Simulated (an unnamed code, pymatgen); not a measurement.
**An unknown phase: cell and symmetry from its lines**

A single-phase powder gives the lines below with neutrons of λ = 1.909 Å. Its formula is NaZn2Ga2. Its calculated density is 4.89 g/cm³.

The pattern is calculated, not measured: kinematic powder neutron diffraction, constant wavelength, bound coherent scattering lengths of natural elements, Lorentz factor 1/(sin² θ cos θ), nuclear scattering alone (pymatgen; no thermal factor). Listed are lines of intensity 1 or more between 0° and 80°.

```tsv
2θ (°)	I
19.930	11.7
27.848	39.4
37.029	10.1
40.146	50.6
42.401	96.5
53.369	99.5
56.030	100.0
57.536	6.8
58.342	55.5
61.259	19.8
62.550	8.0
68.834	42.5
74.971	12.1
78.853	57.6
```

Q: What are the crystal system, the lattice parameters and the possible space groups?

The lines index on tetragonal axes, where 1/d² = (h² + k²)/a² + l²/c². Least squares over the listed lines gives 1/a² = 0.055339 and 1/c² = 0.008217 Å⁻².

| 2θ (°) | 1/d² obs | hkl | 1/d² calc |
| --- | --- | --- | --- |
| 19.930 | 0.03287 | 002 | 0.03287 |
| 27.848 | 0.06356 | 101 | 0.06356 |
| 37.029 | 0.11068 | 110 | 0.11068 |
| 40.146 | 0.12930 | 103 | 0.12929 |
| 42.401 | 0.14354 | 112 | 0.14355 |
| 53.369 | 0.22136 | 200 | 0.22135 |
| 56.030 | 0.24216 | 114 | 0.24215 |
| 57.536 | 0.25422 | 202 | 0.25422 |
| 58.342 | 0.26077 | 105 | 0.26077 |
| 61.259 | 0.28491 | 211 | 0.28491 |
| 62.550 | 0.29582 | 006 | 0.29582 |
| 68.834 | 0.35065 | 213 | 0.35065 |
| 74.971 | 0.40650 | 116 | 0.40650 |
| 78.853 | 0.44271 | 220 | 0.44271 |

Cell: a = 4.2509 Å, c = 11.0316 Å; volume 199.3 Å³.

All indices obey h+k+l=2n, so the lattice is body-centred (I). The space group sets no further condition on zones or rows. Absences alone leave I4, I-4, I4/m, I422, I4mm, I-4m2, I-42m and I4/mmm; intensities must choose among them.

Z = ρV/(1.6605 M) = 4.89 × 199.3/(1.6605 × 293.25) = 2.00, so Z = 2.

The structure behind the pattern is NaZn₂Ga₂ in I4/mmm (no. 139):

```csv
site,atom,x,y,z
4e,Ga,1/2,1/2,0.1144
4d,Zn,1/2,0,1/4
2a,Na,0,0,0
```

The structure is made up (other elements in a known structure type) and was relaxed with DFT (PBE) in that symmetry; it need not be stable.

Wall times of the underlying runs (NaZn2Ga2), all on 4 threads of Intel Xeon Platinum 8375C at 2.90GHz (Ice Lake), shared host:

| program | run | level | atoms | k-mesh | cutoff | wall time |
| --- | --- | --- | --- | --- | --- | --- |
| pymatgen | neutron powder pattern | – | – | – | – | 1.1 s |
| unnamed code | cell relaxation | PBE | 5 | 9×9×9 | 420 eV | 21 s |

[Logs are printed without paths, hosts, clocks, repeated set-up lines and the standing remarks that a program may print on its own settings, such as how far it seeks lower states.]

[A formula made up here can match a known compound.]
